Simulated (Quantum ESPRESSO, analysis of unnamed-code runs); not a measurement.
# Vibrations at H_C in SiC (F-43m) from displaced atoms (Quantum ESPRESSO), part 2 of 2

Aim: the highest vibrational modes at H_C in SiC (F-43m), charge 0, from forces under small displacements. Model: a cell of 32 host atoms with 1 C taken out and 1 H put in.

Quantum ESPRESSO 7.5; Quantum ESPRESSO plane-wave DFT, PBE, GBRV 1.5 PBE potentials; relaxation and finite-displacement force constants of a defect supercell.

So far: Set-up; Relaxation.

## Step 2: Relaxation (continued)

Level of this step: Quantum ESPRESSO plane-wave DFT, PBE, GBRV 1.5 PBE potentials; relaxation of all atoms of a defect supercell at fixed charge in a uniform background (Quantum ESPRESSO).

The steps of the relaxation (22 of 26):

```csv
step,energy less that of the first step (eV)
0,0.0000
1,-1.1398
2,-1.8182
4,-2.5332
5,-2.6833
6,-2.7515
7,-2.7736
8,-2.7960
10,-2.8705
11,-2.9126
12,-2.9281
13,-2.9479
14,-2.9616
15,-2.9654
17,-2.9677
18,-2.9680
19,-2.9683
20,-2.9685
21,-2.9686
23,-2.9688
24,-2.9688
25,-2.9689
```

The atoms that moved most (Å):

```csv
atom,dx,dy,dz,length
Si10,-0.217,0.264,0.238,0.416
Si6,0.205,-0.161,0.289,0.389
H26,0.161,0.257,-0.225,0.378
Si9,-0.265,-0.236,-0.077,0.363
Si15,0.137,0.056,-0.176,0.230
Si2,0.041,0.001,0.031,0.051
C24,0.001,-0.019,0.046,0.050
Si3,0.026,-0.038,0.000,0.045
```

Final coordinates:

```xyz
32
Lattice="-4.3782 4.3782 -4.3782 4.3782 4.3782 4.3782 4.3782 -4.3782 -4.3782" Properties=species:S:1:pos:R:3 pbc="T T T"
Si    0.0057   -0.0053   -0.0224
Si    4.4057   -2.1946   -2.1728
Si    4.4047   -0.0174   -0.0073
Si    4.3845    2.2005    2.1915
Si    2.1591   -2.1837   -4.3800
Si    2.4464   -0.2622   -1.9349
Si    2.1590    2.1787   -0.0179
Si    2.1817    4.3746    2.1905
Si   -0.2535   -0.2502   -4.6441
Si   -0.2570    2.4492   -1.9430
Si   -0.0063    4.3943   -0.0074
Si    4.3701    2.1838   -2.2087
Si   -2.2035    2.1781   -4.3792
Si   -2.2149    4.3956   -2.1690
Si    2.2344    2.2506   -4.4522
Si    2.1632    4.3553   -2.2090
C     1.0699   -1.1031   -1.0914
C     1.0835    1.0878    1.0860
C     5.4702   -1.0977   -1.0984
C     5.4614    1.0961    1.0936
C    -1.1042    1.0715   -1.0912
C     3.2860   -1.1057   -3.3150
C     3.2844    1.1169   -1.0903
C     3.2729    3.2741    1.1111
C     1.1071   -1.1068   -5.4868
H     1.3075    1.3268   -3.5364
C     1.1075    3.2886   -1.0893
C     1.0930    5.4658    1.0936
C    -1.1094    1.1159   -5.4915
C    -1.1091    3.2948   -3.3144
C    -1.1051    5.4733   -1.0965
C     3.2709    3.2764   -3.2914
```

First to last step the energy falls by 2.969 eV; the largest move, 0.42 Å, is that of Si10.

## Step 3: Displaced atoms

Forces at +u and −u give one row of force constants by a central difference; the threshold is tighter, since small differences of forces are read.

5 atoms, the light atom and those nearest to it (Si6, Si9, Si10, Si15 and H26) are moved by ±0.015 Å along x, y and z, one at a time: 30 runs. The first:

pw.in

```
&CONTROL
  calculation = 'scf'
  prefix = 'pwscf'
  outdir = './tmp'
  pseudo_dir = './pseudo'
  tprnfor = .true.
  disk_io = 'low'
/
&SYSTEM
  ibrav = 0
  nat = 32
  ntyp = 3
  ecutwfc = 45
  ecutrho = 360
  nbnd = 71
  occupations = 'smearing'
  smearing = 'fd'
  degauss = 0.00073499
  nspin = 2
  starting_magnetization(1) = 0.125
  starting_magnetization(2) = 0.125
  starting_magnetization(3) = 0.5
  tot_magnetization = 1
  nosym = .true.
/
&ELECTRONS
  conv_thr = 6d-10
  electron_maxstep = 100
  mixing_beta = 0.3
  startingpot = 'file'
  startingwfc = 'file'
/
ATOMIC_SPECIES
Si    28.0850 si_pbe_v1.uspp.F.UPF
C     12.0110 c_pbe_v1.2.uspp.F.UPF
H      1.0080 h_pbe_v1.4.uspp.F.UPF
CELL_PARAMETERS angstrom
  -4.3782014354    4.3782014354   -4.3782014354
   4.3782014354    4.3782014354    4.3782014354
   4.3782014354   -4.3782014354   -4.3782014354
ATOMIC_POSITIONS crystal
Si     0.0019485805    0.0000494541    0.0032103936
Si    -0.0024868481    0.2525108088    0.7512780020
[... 3 atom lines left out ...]
Si     0.1910287346    0.2511556645    0.5020709647
[... 2 atom lines left out ...]
Si     0.5017866730   -0.0575307079    0.5014139621
Si     0.5016066729    0.2503548566    0.1925449878
[... 4 atom lines left out ...]
Si     0.7654698798    0.5121998798    0.7636258152
[... 10 atom lines left out ...]
H      0.5553850591    0.3008470723    0.5531854602
[... 5 atom lines left out ...]
C      0.7500591686    0.7477206875    0.7494321662
K_POINTS gamma
```

Command:

```console
OMP_NUM_THREADS=1 mpirun -n 4 pw.x -in pw.in > pw.out
```

What it wrote:

```text
[shortened: banners, details of potentials and solvers, and blank lines are left out]
[banner, memory and clock lines left out]
     gamma-point specific algorithms are used
     bravais-lattice index     =            0
     lattice parameter (alat)  =      14.3303  a.u.
     unit-cell volume          =    2265.3943 (a.u.)^3
     number of atoms/cell      =           32
     number of atomic types    =            3
     number of electrons       =       125.00 (up:  63.00, down:  62.00)
     number of Kohn-Sham states=           71
     kinetic-energy cutoff     =      45.0000  Ry
     charge density cutoff     =     360.0000  Ry
     scf convergence threshold =      6.0E-10
     mixing beta               =       0.3000
     number of iterations used =            8  plain     mixing
     Exchange-correlation=  SLA  PW   PBX  PBC
                           (   1   4   3   4   0   0   0)
     crystal axes: (cart. coord. in units of alat)
[...]
total energy              =    -327.13360311 Ry
     estimated scf accuracy    <       0.00253236 Ry
     total magnetization       =     1.00 Bohr mag/cell
[...]
iteration # 10     ecut=    45.00 Ry     beta= 0.30
[...]
k = 0.0000 0.0000 0.0000 (  5769 PWs)   bands (ev):
    -6.3212  -3.7894  -3.7174  -3.5635  -3.5164  -3.4829  -3.4248  -3.3353
[...]
k = 0.0000 0.0000 0.0000 (  5769 PWs)   bands (ev):
    -6.2775  -3.7754  -3.6968  -3.5222  -3.4924  -3.4442  -3.3993  -3.2959
[...]
the spin up/dw Fermi energies are    10.6942   10.4094 ev
!    total energy              =    -327.13398433 Ry
     estimated scf accuracy    <          1.6E-10 Ry
[...]
total magnetization       =     1.00 Bohr mag/cell
     absolute magnetization    =     1.25 Bohr mag/cell
     convergence has been achieved in  10 iterations
     Forces acting on atoms (cartesian axes, Ry/au):
     atom    1 type  1   force =     0.00077652   -0.00016976   -0.00046523
[...]
Total force =     0.017654     Total SCF correction =     0.000014
```

Hardware: 4 MPI ranks of Arm Neoverse V1, shared host.

Force on H26 when it is itself moved (eV/Å):

```csv
move,Fx,Fy,Fz
−x,0.0501,0.0331,-0.0291
+x,-0.0747,-0.0278,0.0323
−y,0.0177,0.0645,-0.0300
+y,-0.0431,-0.0584,0.0332
−z,-0.0434,-0.0289,0.0620
+z,0.0180,0.0343,-0.0597
```

## Step 4: The modes

The force constants among the moved atoms are symmetrised, corrected on the diagonal by the sum over all atoms, weighted by the masses and diagonalised.

Frequencies (cm⁻¹): 208, 219, 275, 366, 451, 496, 526, 539, 543, 554, 557, 559, 744, 772, 1504.

The highest, neighbours within 1.3 cm⁻¹ together:

```csv
mode (cm⁻¹),modes,mostly on,share
1504,1,H26,0.98
772,1,H26,0.94
744,1,H26,0.94
559,1,3 Si atoms,1.00
557,1,3 Si atoms,0.99
554,1,Si6,0.85
543,1,3 Si atoms,0.99
539,1,3 Si atoms,0.97
```

With one mass changed (modes that lie mostly on that atom and can be followed):

```csv
atom,new mass (u),mode (cm⁻¹),with the new mass (cm⁻¹),old over new
H26,2.014,1504,1075,1.399
H26,2.014,772,582,1.327
```

## Step 5: Summary of results

```yaml
atoms_displaced: 5
highest_modes: 1504, 772, 744, 559 cm⁻¹
highest_mode_lies_on: H26, share 0.98
```

The highest mode lies at 1504 cm⁻¹, with a share of 0.98 on H26. In the relaxed cell the nearest neighbours of H26 are Si15 at 1.60 Å, Si9 at 2.48 Å and Si10 at 2.50 Å. Whether the electrons beyond those of H⁺ bind to the hydrogen or fill the cell's lowest conduction state wasn't tested here. A mass of 2.01 u on H26 moves the 1504 cm⁻¹ mode to 1075 cm⁻¹, a ratio of 1.399 against 1.414 for the atom alone on a fixed wall. The host's spectrum isn't part of this session; modes inside it are discrete here only because the other atoms are held. Limits: harmonic modes at zero temperature, one cell at the zone centre, and PBE's own bond lengths, which move frequencies by a few per cent; hydrogen in a bridge or a short hydrogen bond is strongly anharmonic, and modes on the outer displaced atoms depend on the cut.

[Logs are printed without paths, hosts, clocks, repeated set-up lines and the standing remarks that a program may print on its own settings, such as how far it seeks lower states.]

[Hosts, paths, dates, database ids (printed as entryN), source tags and the programs' standing remarks are cut or masked in the printed files.]
